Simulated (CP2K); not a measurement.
Consider 2-methylfuran at its PBE geometry (Å).

```xyz
12

C     1.9082    0.1619    0.1589
C     0.4327    0.0372    0.0338
C    -0.4514   -1.0002    0.1636
C    -1.7622   -0.4685   -0.0791
C    -1.5935    0.8588   -0.3427
O    -0.2576    1.1917   -0.2782
H     2.1859    0.8720    0.9518
H     2.3637    0.5189   -0.7768
H     2.3437   -0.8142    0.4027
H    -0.1957   -2.0262    0.4048
H    -2.7053   -1.0035   -0.0590
H    -2.2686    1.6720   -0.5798
```

Method: CP2K XAS_TDP, all-electron GAPW, PBEh(45%), aug-cc-pVDZ, TDA, GW2X-corrected core level, no relativity.

Q: Predict the bright core excitations at the C K edge.

Leading lines: C1 290.45 eV, C2 288.47 eV, C3 288.08 eV, C4 288.00 eV and C5 288.57 eV. The leading line of an atom is its first one with 35 % of the strongest within 2.5 eV of its lowest line over the strength cut. Core ionisation energies at this level: C3 291.70, C4 291.85, C5 293.01, C1 292.49 and C2 292.99 eV.

The first six lines of each atom with a strength over 0.0015:

```
                     atom  energy (eV)  states  strength, one atom  above the computed threshold
 C1 (bonded to C and 3 H)       290.45       2              0.0093                              
                                291.18       1              0.0218                              
                                291.56       1              0.0142                              
                                292.26       1              0.0024                              
                                292.73       1              0.0028                           yes
                                292.82       1              0.0026                           yes
 C2 (bonded to 2 C and O)       288.47       1              0.0553                              
                                291.42       1              0.0024                              
                                292.08       1              0.0089                              
                                292.23       1              0.0017                              
                                292.63       1              0.0217                              
                                292.98       1              0.0086                              
 C3 (bonded to 2 C and H)       288.08       1              0.0428                              
                                289.93       1              0.0081                              
                                290.13       1              0.0089                              
                                290.76       1              0.0020                              
                                290.90       1              0.0025                              
                                291.31       1              0.0028                              
 C4 (bonded to 2 C and H)       288.00       1              0.0459                              
                                290.10       1              0.0091                              
                                290.44       1              0.0076                              
                                291.77       1              0.0031                              
                                291.92       1              0.0030                           yes
                                292.20       1              0.0023                           yes
C5 (bonded to C, O and H)       288.57       1              0.0517                              
                                291.24       1              0.0138                              
                                291.87       1              0.0075                              
                                292.24       1              0.0029                              
                                292.58       1              0.0107                              
                                292.69       1              0.0040
```

Lines are vertical, at one geometry, with no vibrational structure. GW2X ionisation energies and lines can be off by 1 to 2 eV either way, and a good line position may hide errors that cancel. These values hold no scalar relativity, about 0.1 eV for C 1s. Rydberg lines, and the discretised continuum above threshold, depend on the basis and the box.

Measured cost: 47 s on 2 threads of Arm Neoverse V1, shared host (CP2K, core-level spectrum, PBEh(45%), all-electron, C5H6O, 12 atoms, basis aug-cc-pVDZ).

[Banner, clock and machine lines of the logs are left out without a mark of their own.]

[Logs are printed without paths, hosts, clocks, repeated set-up lines and the standing remarks that a program may print on its own settings, such as how far it seeks lower states.]

[Hosts, paths, dates, database ids (printed as entryN), source tags and the programs' standing remarks are cut or masked in the printed files.]
